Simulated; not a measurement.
Computed results, one entry a study.

**Cr(110) / 4.5 Å / 3 layers V(110) / 5.5 Å / Cr(110): current against voltage**

The cell holds 27 atoms: 24 Cr and 3 V. Its edges and angles: a = 2.498 Å, b = 2.498 Å, c = 73.574 Å, α = 90.0°, β = 90.0°, γ = 109.5°. It derives from Cr and V. Regions: left lead, 12 atoms (12 Cr); right lead, 12 atoms (12 Cr); film, 3 atoms (3 V). Vacuum lies along c.

```
method                                   : plane-wave DFT, PBE, PAW files; density and current solved under bias between two reservoirs (Landauer), atoms on ideal sites; PAW set soft_1
program                                  : unnamed code
settings of one run                      : cutoff 420 eV, 8×8×1 k-mesh, Fermi-Dirac occupations, smearing width 0.1 eV, lead face Cr(110), film V(110), film layers 3, gap left 4.5 Å, gap right 5.5 Å, PAW set soft 1
cost                                     : 2 runs, 47 min in all on 4 threads of Arm Neoverse V2, shared host (the runs of this entry)
notes                                    : This run has no spin polarisation, although Cr and V can carry a moment. The program’s warnings: xc potential rough in thin density. On every other k-point the current with the probe differs by up to 9.6 % (at 0.5 V), a sign, though no proof, that the mesh serves. The runs have no spin polarisation, although Cr can order magnetically, which would change the channels.
conductance at 0 V, with the probe       : 9.2e13 S/m²
current density at 0.5 V, with the probe : 3.48e13 A/m²
voltage drop at 0.5 V, with the probe    : 0.472 V
```

With the voltage probe the junction passes 3.5e13 A/m² at 0.5 V and has a conductance of 9.2e13 S/m² at 0 V. With 0.070 G0 per surface cell the junction lies between tunnelling and contact.

[Logs are printed without paths, hosts, clocks, repeated set-up lines and the standing remarks that a program may print on its own settings, such as how far it seeks lower states.]

[Hosts, paths, dates, database ids (printed as entryN), source tags and the programs' standing remarks are cut or masked in the printed files.]
